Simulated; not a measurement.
# Hybrid perovskites: SnH5CN2Cl3 and SnH5CBr3N2 by DFT and G0W0

Aim: follow the gap through hybrid perovskites (SnH5CN2Cl3 and SnH5CBr3N2).

Program: an electronic-structure code. Level of theory: PBE, HSE06 and G0W0, plane waves, PAW. Results are calculated unless marked as measured.

The structure was built from a prototype and need not be the compound's stable phase.

### 1. Set-up

The cell holds 12 atoms: 1 C, 5 H, 2 N, 1 Sn and 3 Cl. Its edges and angles: a = 5.779 Å, b = 5.903 Å, c = 5.779 Å, α = 91.1°, β = 79.3°, γ = 88.9°.

The structure was relaxed with PBE-D3(BJ). The runs that relaxed it are not among those shown. The default PAW set here is soft_2. Its files were made with PBE.

### 2. SnH5CN2Cl3, CH(NH2)2SnCl3: PBE

Levels along a band path, at the cheap level, show where the edges lie and whether the meshes to come will hold them.

This step: DFT, PBE, plane waves, PAW.

The input, input.yaml:

```yaml
crystal:
  lattice:
    - [5.7534106094, 0.0565224382, 0.5406424778]
    - [0.0565224382, 5.90242698, -0.0568665485]
    - [0.5406424778, -0.0568665485, 5.7531585966]
  atoms:
    - { symbol: C, position: [-0.0191334501, 0.9431655685, 0.0184933553] }
    - { symbol: H, position: [-0.0739214706, 0.7735878585, 0.0726635793] }
    - { symbol: "N", position: [0.8811961059, 0.0386980002, 0.8576262367] }
    - { symbol: "N", position: [0.1416099037, 0.0379622342, 0.1189826655] }
    - { symbol: H, position: [0.7609904345, 0.9535642949, -0.2176228289] }
    - { symbol: H, position: [0.2163219181, 0.9521680437, 0.2390893465] }
    - { symbol: H, position: [0.9293553354, 0.1943144251, 0.7901437977] }
    - { symbol: H, position: [0.2096843313, 0.1934640174, 1.071221361] }
    - { symbol: Sn, position: [0.4858416495, 0.492158811, 0.5139655596] }
    - { symbol: Cl, position: [0.4401893673, 0.5023865847, -0.0302046197] }
    - { symbol: Cl, position: [0.4967408958, -0.068976636, 0.5034459874] }
    - { symbol: Cl, position: [0.0299730751, 0.5030263699, 0.5592068357] }
kpoints:
  mp_grid: { grid: [4, 4, 4] }
  band_path:
    path:
      - [[0.0, 0.0, 0.0], [0.5, 0.0, 0.0], [0.5, 0.5, 0.0], [0.0, 0.0, 0.0], [0.5, 0.5, 0.5], [0.5, 0.0, 0.0]]
      - [[0.5, 0.5, 0.0], [0.5, 0.5, 0.5]]
    npoints: 10
hamiltonian:
  xc: pbe
scf:
  occupations: { method: fermi_dirac, width: 0.02 }
  n_extra_bands: 8
output:
  eigenvalues: true
  write_density: true
  write_potential: true
  elf: true
  volumetric_format: npy
```

Command:

```sh
$ dft run input.yaml --threads 3 --pin off --max-ram 92160MiB --backend cuda --events-out ev --progress --plain --runs-dir out --devices 1 --max-vram 13GiB  # rebuilt from the run's record
```

Numbers of over 12 decimals in the logs are rounded to 6 here.

The log of the run:

```text
scf.n_extra_bands = 8 over 27 filled bands (N_el = 54.0): the run solves 35 bands
GPUs: using 1 of 1 available (devices: 1).
Engine: dft, x86_64-unknown-linux-gnu
Pseudopotentials: kind: paw
Pseudopotential: C, paw, valence charge 4, recommended cutoff 420 eV (normal), C.paw
Pseudopotential: H, paw, valence charge 1, recommended cutoff 420 eV (normal), H.paw
Pseudopotential: N, paw, valence charge 5, recommended cutoff 420 eV (normal), N.paw
Pseudopotential: Sn, paw, valence charge 14, recommended cutoff 420 eV (normal), Sn.paw
Pseudopotential: Cl, paw, valence charge 7, recommended cutoff 420 eV (normal), Cl.paw
Functional definition: PBE
  parameter kappa = 0.804
  parameter beta = 0.066725
  exchange = pbe_x(kappa = kappa, mu = beta*pi^2/3)
  correlation = pbe_c(beta = beta)
device memory: the entry about to start is reckoned to put 3.4 GiB on a device that reports 59.5 GiB free (of which the cap on the GPU budget leaves the run 13.0 GiB)
GPU FFT provider: cuFFT
GPU libraries: cuBLAS 13.8.2, cuFFT 12.4.0, cuSOLVER 12.3.4
Crystal: 12 atoms, lattice volume = 193.606 Å³
Basis set: ecut = 420 eV, 3787 PW (Γ)
Bands: 35, of which v1, the nominal top of the filled ones, is band 27 counted from 1 (26 counted from 0)
Symmetry: 1 space group operations
Space group: P1 (ITA 1), of the structure as read, at distance tolerance 5.8e-5 Å
k-points: 36 of 64 (time reversal used)
Non-local potential: C, projectors of the file, l = 0: 2, l = 1: 2, l = 2: 1
Non-local potential: H, projectors of the file, l = 0: 2, l = 1: 1
Non-local potential: N, projectors of the file, l = 0: 2, l = 1: 2, l = 2: 1
Non-local potential: Sn, projectors of the file, l = 0: 2, l = 1: 2, l = 2: 2, l = 3: 2
Non-local potential: Cl, projectors of the file, l = 0: 2, l = 1: 2, l = 2: 2
PAW form: soft (Blöchl's): semilocal exchange-correlation on the pseudo side does not see the compensation charge
PAW one-centre angular grid: C, 110 points (default); XC on 64 Gauss nodes
PAW one-centre angular grid: H, 110 points (default); XC on 64 Gauss nodes
PAW one-centre angular grid: N, 110 points (default); XC on 64 Gauss nodes
PAW one-centre angular grid: Sn, 590 points (default); XC on 64 Gauss nodes
PAW one-centre angular grid: Cl, 110 points (default); XC on 64 Gauss nodes
Initial density: superposition of atomic densities (neutral atoms: chi_scale 0, normalization atom), corrected by the library's trained network
Initial wavefunctions: pseudopotential atomic-orbital guess
GPU buffer pool allocated for 64000 grid points (all kernels)
GPU transforms: local potential and band sums: pruned to the plane-wave sphere, on 40×40×40
Functional: x = pbe(κ = 0.804, μ = 0.219515), c = pbe(β = 0.066725)
SCF iter   1: F=—  HF=-10367.778388 eV  |F-HF|=—  |Δ(HF+E_count)|=         —  Δρ=3.29e-3  dr2=3.51e-2  ethr=1.77e-3  ⟨swp⟩=8.3  Hψ=6546  notcnv=0  defer=2
preconditioner: auto → Resta (q_TF=auto, 2.205 Å⁻¹)  ε∞=3.1  [insulator: Δε(μ)=2.381 eV  Ē_g=11.868 eV  σ=0.020 eV  W_gap=1.00  n_scr=28 (ndim 8)  ℏωp=17.3 eV  f_vac=0.098  D(μ)=0.00/eV (n_scr^D=0)  ε∞_Penn≈3.1]
SCF iter   2: F=—  HF=-10367.768584 eV  |F-HF|=—  |Δ(HF+E_count)|=   9.80e-3  Δρ=1.52e-3  dr2=8.98e-3  ethr=6.49e-5  ⟨swp⟩=2.5  Hψ=2246  notcnv=0  defer=120
SCF iter   3: F=—  HF=-10367.765638 eV  |F-HF|=—  |Δ(HF+E_count)|=   2.95e-3  Δρ=6.12e-4  dr2=1.36e-3  ethr=1.66e-5  ⟨swp⟩=2.1  Hψ=1926  notcnv=0  defer=120
SCF iter   4: F=—  HF=-10367.765361 eV  |F-HF|=—  |Δ(HF+E_count)|=   2.78e-4  Δρ=3.18e-4  dr2=2.13e-4  ethr=2.51e-6  ⟨swp⟩=2.0  Hψ=2046  notcnv=0  defer=120
SCF iter   5: F=—  HF=-10367.765356 eV  |F-HF|=—  |Δ(HF+E_count)|=   4.97e-6  Δρ=9.11e-5  dr2=1.65e-5  ethr=3.95e-7  ⟨swp⟩=2.1  Hψ=1833  notcnv=0  defer=120
SCF iter   6: F=—  HF=-10367.765363 eV  |F-HF|=—  |Δ(HF+E_count)|=   7.56e-6  Δρ=1.88e-5  dr2=8.13e-7  ethr=3.06e-8  ⟨swp⟩=2.0  Hψ=1722  notcnv=0  defer=120
SCF iter   7: F=—  HF=-10367.765364 eV  |F-HF|=—  |Δ(HF+E_count)|=   1.08e-6  Δρ=9.05e-6  dr2=1.70e-7  ethr=1.85e-10  ⟨swp⟩=10.6  Hψ=5267  notcnv=0
SCF iter   8: F=-10367.765364 eV  HF=-10367.765364 eV  |F-HF|=3.00e-8  |Δ(HF+E_count)|=   5.18e-8  Δρ=5.22e-6  dr2=5.28e-8  ethr=1.85e-10  ⟨swp⟩=4.0  Hψ=3230  notcnv=0
SCF 1 converged in 8 iterations: F = -10367.765364 eV  dr2 = 5.28e-8
[...]
device memory: the entry about to start is reckoned to put 2.3 GiB on a device that reports 62.4 GiB free (of which the cap on the GPU budget leaves the run 13.0 GiB)
NSCF: frozen V_eff on 62 k-points
SCF converged after 8 iterations
Free energy (F): -10367.765364 eV
Harris-Foulkes:  -10367.765364 eV  (|F-HF|=3.00e-8)
Internal energy: -10367.765364 eV  (E = F + TS)
E sigma→0 (E₀):  -10367.765364 eV
Fermi energy:    3.415329 eV
--- Per-component energies (eV) ---
  E_band       = -410.342358
  E_kinetic    = 1090.006042
  E_local      = -3277.515486  (includes V_loc(G=0)·N_el)
  E_nonlocal   = 180.481506
  E_hartree    = 1357.061073
  E_xc         = -914.340340
  E_vxc        = -727.795433  (∫ρ·V_xc dr)
  E_paw        = -6468.562501  (= ΣΔE_a)
  E_vpaw       = -389.635543  (= ΣTr[D̂ρ^β])
  E_aug_tail   = -0.005901  (compensation charges beyond the density's cutoff)
  E_ewald      = -2334.889756
  E_smearing   = -0.000000  (= −TS)
  E_closure    = -0.000000  (closes the sum)
  Σ components = -10367.765364   (vs F -10367.765364, Δ=0.00e0)
--- Band table (eV; the first three rows and the last of 36) ---
  k-point 0: bands = [... 23 lower, 0.0886, 0.1676, 0.2011, 0.6091, 5.6107, 6.7033, 7.3982, 7.7759, ... 4 higher]
  k-point 1: bands = [... 23 lower, 0.0609, 0.1774, 0.2858, 0.7394, 5.6037, 6.3228, 7.1573, 7.4650, ... 4 higher]
  k-point 2: bands = [... 23 lower, 0.0861, 0.2000, 0.3697, 1.0746, 5.3397, 5.5913, 7.1360, 7.5074, ... 4 higher]
  k-point 35: bands = [... 23 lower, 0.2964, 0.4013, 0.4835, 2.2398, 4.5909, 4.8205, 5.1614, 5.5900, ... 4 higher]
```

The job ended after 9.9 s (1 × NVIDIA H100 80GB HBM3 (shared by 6 runs) with 3 threads of AMD EPYC 7R13 (Zen 3), shared host; peak memory 1 GiB).

This step gave:

| Quantity | Value |
| --- | --- |
| filled bands | 27 |
| gap | 2.351 eV |
| valence top at | R |
| conduction bottom at | R |
| least direct gap | 2.351 eV |

The gap is direct, at (0.500, 0.500, 0.500).

### 3. SnH5CN2Cl3, CH(NH2)2SnCl3: G0W0

G0W0 replaces the xc potential by the self-energy, built once from these orbitals. Only a window of levels is corrected, while the sums run over the empty bands that the input names.

This step: G0W0 on PBE, plane waves, PAW.

input.yaml: that of step 2 with these lines changed.

```diff
@@ -20,7 +20,2 @@
   mp_grid: { grid: [4, 4, 4] }
-  band_path:
-    path:
-      - [[0.0, 0.0, 0.0], [0.5, 0.0, 0.0], [0.5, 0.5, 0.0], [0.0, 0.0, 0.0], [0.5, 0.5, 0.5], [0.5, 0.0, 0.0]]
-      - [[0.5, 0.5, 0.0], [0.5, 0.5, 0.5]]
-    npoints: 10
 hamiltonian:
@@ -28,9 +23,8 @@
 scf:
-  occupations: { method: fermi_dirac, width: 0.02 }
-  n_extra_bands: 8
-output:
-  eigenvalues: true
-  write_density: true
-  write_potential: true
-  elf: true
-  volumetric_format: npy
+  occupations: { method: fixed }
+gw:
+  n_empty_bands: 807
+  ecut_chi: 150.0
+  qp_bands: [v4, c4]
+  qp_kpoints: band_edges
+  screening: { model: contour_deformation }
```

The log of the run:

```text
GPUs: using 1 of 1 available (devices: 1).
[...]
GPU FFT provider: cuFFT
GPU libraries: cuBLAS 13.8.2, cuFFT 12.4.0, cuSOLVER 12.3.4
Crystal: 12 atoms, lattice volume = 193.606 Å³
Basis set: ecut = 420 eV, 3787 PW (Γ)
Bands: 39, of which v1, the nominal top of the filled ones, is band 27 counted from 1 (26 counted from 0)
Symmetry: 1 space group operations
[...]
k-points: 36 of 64 (time reversal used)
[...]
GPU buffer pool allocated for 64000 grid points (all kernels)
[...]
SCF iter   1: F=—  HF=-10367.778668 eV  |F-HF|=—  |Δ(HF+E_count)|=         —  Δρ=3.29e-3  dr2=3.51e-2  ethr=1.77e-3  ⟨swp⟩=4.9  Hψ=5321  notcnv=0  defer=357
[...]
SCF iter   8: F=-10367.765364 eV  HF=-10367.765364 eV  |F-HF|=2.24e-8  |Δ(HF+E_count)|=   2.71e-8  Δρ=4.82e-6  dr2=4.59e-8  ethr=1.85e-10  ⟨swp⟩=4.0  Hψ=3615  notcnv=0
SCF 1 converged in 8 iterations: F = -10367.765364 eV  dr2 = 4.59e-8
[...]
NSCF: frozen V_eff on 36 k-points
[...]
G₀W₀ screening: q 1/36
[... further progress lines ...]
SCF converged after 8 iterations
Free energy (F): -10367.765364 eV
[...]
Internal energy: -10367.765364 eV  (E = F + TS)
E sigma→0 (E₀):  -10367.765364 eV
Fermi energy:    2.239796 eV
[...]
--- Band table (eV; the first three rows and the last of 36) ---
  k-point 0: bands = [... 23 lower, 0.0886, 0.1676, 0.2011, 0.6091, 5.6107, 6.7033, 7.3982, 7.7759, ... 8 higher]
  k-point 1: bands = [... 23 lower, 0.0609, 0.1774, 0.2858, 0.7394, 5.6037, 6.3228, 7.1573, 7.4650, ... 8 higher]
  k-point 2: bands = [... 23 lower, 0.0861, 0.2000, 0.3697, 1.0746, 5.3397, 5.5913, 7.1360, 7.5074, ... 8 higher]
  k-point 35: bands = [... 23 lower, 0.2964, 0.4013, 0.4835, 2.2398, 4.5909, 4.8205, 5.1614, 5.5900, ... 8 higher]
--- G₀W₀: contour deformation, 6 samples at zero and on the imaginary axis and 2 off it, 64 q-points, 807 empty bands' worth ---
  eigenvalues of the whole cell's RPA ε∞ on this k-mesh (on a slab, of 1 + 4πα/V) = 3.0617, 3.5503, 3.8200; static W/v taken at q = 0 is 0.288370
  gw.qp_kpoints: band_edges: 33 of 36 stored k-points solved, in 2 passes; an edge of the gap read off the rows below is read off those points alone
    valence top: of the k-points left out ik 22 came nearest to being solved in a further pass, in band 27 (counted from 1, as in the quasiparticle table): it holds the edge there only if its correction is more favourable than any solved in that band by at least 1.299 eV; those differ by 0.279 eV
    conduction bottom: of the k-points left out ik 4 came nearest to being solved in a further pass, in band 28 (counted from 1, as in the quasiparticle table): it holds the edge there only if its correction is more favourable than any solved in that band by at least 1.070 eV; those differ by 1.060 eV
    ik  band        ε_KS         Σx   Σc(E_QP)       V_xc       Z   E_QP_lin       E_QP  E_QP is
     0    24      0.0886   -20.5808     3.0116   -16.1882  0.7407    -1.3473    -1.2924  root
     0    25      0.1676   -20.5706     3.0669   -16.0894  0.7408    -1.3040    -1.2467  root
     0    26      0.2011   -20.5897     3.0549   -16.1269  0.7416    -1.2635    -1.2068  root
     0    27      0.6091   -20.1605     2.6189   -16.2355  0.7447    -0.7446    -0.6970  root
     0    28      5.6107    -8.8618    -4.0990   -14.4918  0.7863     7.1866     7.1417  root
     0    29      6.7033    -5.0618    -3.5958    -9.2372  0.8180     7.2884     7.2829  root
     0    30      7.3982    -7.8052    -4.1071   -12.5216  0.7625     8.0189     8.0074  root
     0    31      7.7759    -9.1217    -4.4103   -14.2093  0.7440     8.4720     8.4532  root
[...]
35    28      4.5909    -7.3228    -3.3987   -11.2043  0.8009     5.0771     5.0736  root
    35    29      4.8205    -7.9800    -3.4454   -11.9074  0.7977     5.3060     5.3025  root
    35    30      5.1614    -8.6314    -3.5768   -12.7963  0.7981     5.7549     5.7495  root
    35    31      5.5900    -8.9196    -4.0872   -14.4871  0.7860     7.1121     7.0702  root
```

Wall time 5.7 min (1 × NVIDIA H100 80GB HBM3 (shared by 6 runs) with 3 threads); peak memory 6.8 GiB.

Numbers from this step:

* bands summed: 834
* RPA ε∞ on this mesh (eigenvalues): 3.062, 3.550, 3.820
* plane waves in the screening matrix: 803
* q-points in the mesh: 64
* G0W0 gap on the mesh: 3.861 eV
* k of the valence top: -0.5, -0.5, -0.5
* k of the conduction bottom: -0.5, -0.5, -0.5
* starting gap on the mesh: 2.351 eV
* Z at the valence top: 0.7777
* Z at the conduction bottom: 0.8009
* least direct G0W0 gap on the computed points: 3.861 eV

The gap on the mesh goes from 2.35 eV to 3.86 eV, a correction of +1.51 eV. Between the two edge states, bare exchange in place of the xc potential would open the gap by 5.63 eV, and correlation takes back 4.12 eV.

### 4. SnH5CN2Cl3, CH(NH2)2SnCl3: HSE06

The screened hybrid is the usual rung above semilocal functionals: a quarter of exact exchange, cut off beyond a few ångström.

This step: DFT, HSE06, plane waves, PAW.

input.yaml: that of step 3 with these lines changed.

```diff
@@ -20,11 +20,11 @@
   mp_grid: { grid: [4, 4, 4] }
+  band_path:
+    path: [[0.0, 0.0, 0.0], [0.5, 0.0, 0.0], [0.5, 0.5, 0.0], [0.5, 0.5, 0.5]]
+    npoints: 1
 hamiltonian:
-  xc: pbe
+  xc: hse06
 scf:
   occupations: { method: fixed }
-gw:
-  n_empty_bands: 807
-  ecut_chi: 150.0
-  qp_bands: [v4, c4]
-  qp_kpoints: band_edges
-  screening: { model: contour_deformation }
+  n_extra_bands: 8
+output:
+  eigenvalues: true
```

The log of the run:

```text
[...]
GPUs: using 1 of 1 available (devices: 1).
[...]
davidson cushion auto → on  (no smearing: the cushion is to keep the highest requested band from converging to the state above it; pin scf.eigensolver.cushion to override)
[...]
GPU FFT provider: cuFFT
GPU libraries: cuBLAS 13.8.2, cuFFT 12.4.0, cuSOLVER 12.3.4
Crystal: 12 atoms, lattice volume = 193.606 Å³
Basis set: ecut = 420 eV, 3787 PW (Γ)
Bands: 35, of which v1, the nominal top of the filled ones, is band 27 counted from 1 (26 counted from 0)
Symmetry: 1 space group operations
[...]
k-points: 36 of 64 (time reversal used)
[...]
GPU buffer pool allocated for 64000 grid points (all kernels)
[...]
SCF iter   1: F=—  HF=-10367.774474 eV  |F-HF|=—  |Δ(HF+E_count)|=         —  Δρ=3.16e-3  dr2=3.31e-2  ethr=1.77e-3  ⟨swp⟩=11.6  Hψ=6278  notcnv=0
[...]
hybrid SCF converged: 2 outer / 9 inner (+3 warm-up), last move |dexx| = 1.29e-6 eV, tail = 1.19e-7 eV
Stability not checked: this state was not tested for a lower state beside it, because the functional holds exact exchange (a hybrid, or Hartree-Fock), whose exchange loop this test does not read (fock_operator; see scf.lower_state_search)
Free energy (F): -10373.749021 eV
Frozen-core exchange: fock
[...]
Internal energy: -10373.749021 eV  (E = F + TS)
E sigma→0 (E₀):  -10373.749021 eV
Fermi energy:    1.799037 eV
[...]
--- Band table (eV; the first three rows and the last of 36) ---
  k-point 0: bands = [... 23 lower, -0.8986, -0.8161, -0.7875, -0.2505, 6.2352, 7.1032, 7.8664, 8.3090, ... 4 higher]
  k-point 1: bands = [... 23 lower, -0.9223, -0.8036, -0.6893, -0.0295, 6.2282, 6.7020, 7.5916, 7.9529, ... 4 higher]
  k-point 2: bands = [... 23 lower, -0.8952, -0.7820, -0.5948, 0.4414, 5.6611, 6.2146, 7.5724, 8.0047, ... 4 higher]
  k-point 35: bands = [... 23 lower, -0.6757, -0.5795, -0.4796, 1.7990, 4.8700, 5.1061, 5.5095, 6.2088, ... 4 higher]
```

Run time: 46 s. Hardware: 1 × NVIDIA H100 80GB HBM3 (shared by 6 runs) with 3 threads; peak memory 1.8 GiB; 66 s of CPU time.

This step gave:

- gap: 3.071 eV
- valence top at: R
- conduction bottom at: R
- least direct gap: 3.071 eV
- exact-exchange fraction: 0.25

The gap stands +0.72 eV against PBE.

### 5. SnH5CN2Cl3, CH(NH2)2SnCl3: PBE+SOC

The many-body steps leave out spin-orbit coupling, so its effect is taken from a two-component run, with twice the bands.

This step: DFT, PBE with spin-orbit coupling, plane waves, PAW.

input.yaml: that of step 4 with these lines changed.

```diff
@@ -24,6 +24,9 @@
 hamiltonian:
-  xc: hse06
+  xc: pbe
 scf:
   occupations: { method: fixed }
-  n_extra_bands: 8
+  n_extra_bands: 16
+magnetization:
+  noncollinear: true
+  spin_orbit: true
 output:
```

The log of the run:

```text
[...]
GPUs: using 1 of 1 available (devices: 1).
[...]
non-collinear run that drives no moment, with spin-orbit: no starting moment large enough to seed its density (crystal.atoms[].spin), no starting occupations that ask for one, no magnetisation constraint and no magnetic field, so the semilocal B_xc is pinned to zero
[...]
GPU FFT provider: cuFFT
GPU libraries: cuBLAS 13.8.2, cuFFT 12.4.0, cuSOLVER 12.3.4
Crystal: 12 atoms, lattice volume = 193.606 Å³
Basis set: ecut = 420 eV, 3787 PW (Γ)
Bands: 70, of which v1, the nominal top of the filled ones, is band 54 counted from 1 (53 counted from 0)
Symmetry: 1 space group operations + 1 with time reversal
[...]
k-points: 36 of 64 (time reversal used)
Projection manifold: j_resolved (fully-relativistic pseudo-atomic orbitals)
[...]
GPU buffer pool allocated for 64000 grid points (all kernels)
[...]
site 7: m = (+0.0000, +0.0000, +0.0000) μB, |m| = 0.0000 μB  (R = 0.42 Å)
  site 8: m = (+0.0000, +0.0000, +0.0000) μB, |m| = 0.0000 μB  (R = 1.07 Å)
  site 9: m = (+0.0000, +0.0000, +0.0000) μB, |m| = 0.0000 μB  (R = 0.95 Å)
  site 10: m = (+0.0000, +0.0000, +0.0000) μB, |m| = 0.0000 μB  (R = 1.00 Å)
  site 11: m = (+0.0000, +0.0000, +0.0000) μB, |m| = 0.0000 μB  (R = 0.95 Å)
Free energy (F): -10369.921239 eV
[...]
Internal energy: -10369.921239 eV  (E = F + TS)
E sigma→0 (E₀):  -10369.921239 eV
Fermi energy:    2.235389 eV
[...]
--- Band table (eV; the first three rows and the last of 36) ---
  k-point 0: bands = [... 50 lower, 0.2110, 0.2110, 0.6129, 0.6129, 5.6091, 5.6091, 6.6980, 6.6980, ... 12 higher]
  k-point 1: bands = [... 50 lower, 0.2852, 0.2890, 0.7130, 0.7712, 5.6012, 5.6026, 6.2158, 6.3500, ... 12 higher]
  k-point 2: bands = [... 50 lower, 0.3700, 0.3700, 1.0780, 1.0780, 5.3075, 5.3075, 5.5896, 5.5896, ... 12 higher]
  k-point 35: bands = [... 50 lower, 0.4868, 0.4868, 2.2354, 2.2354, 4.4754, 4.4754, 4.8737, 4.8737, ... 12 higher]
[key lines of the parts left out:]
SCF converged after 10 iterations
Magnetization: |M| = 0.0000 μB,  M = (+0.0000, +0.0000, +0.0000) μB
```

Wall time 9.4 s (1 × NVIDIA H100 80GB HBM3 (shared by 6 runs) with 3 threads); peak memory 1 GiB.

Numbers from this step:

```yaml
gap: 2.240 eV
valence_top_at: R
conduction_bottom_at: R
least_direct_gap: 2.240 eV
```

The gap stands −0.11 eV against PBE.

(Continued in part 2 of 2.)

[Paths, hosts, dates, memory and timing lines, banners, echoed tables and standing remarks are left out of the program output.]

[Logs are printed without paths, hosts, clocks, repeated set-up lines and the standing remarks that a program may print on its own settings, such as how far it seeks lower states.]

[Runs of the session that timed out or met a known fault of the program may be left out.]

[Cells called generated may have been cut or substituted from an entry of the Crystallography Open Database or the Materials Project.]

[Hosts, paths, dates, database ids (printed as entryN), source tags and the programs' standing remarks are cut or masked in the printed files.]
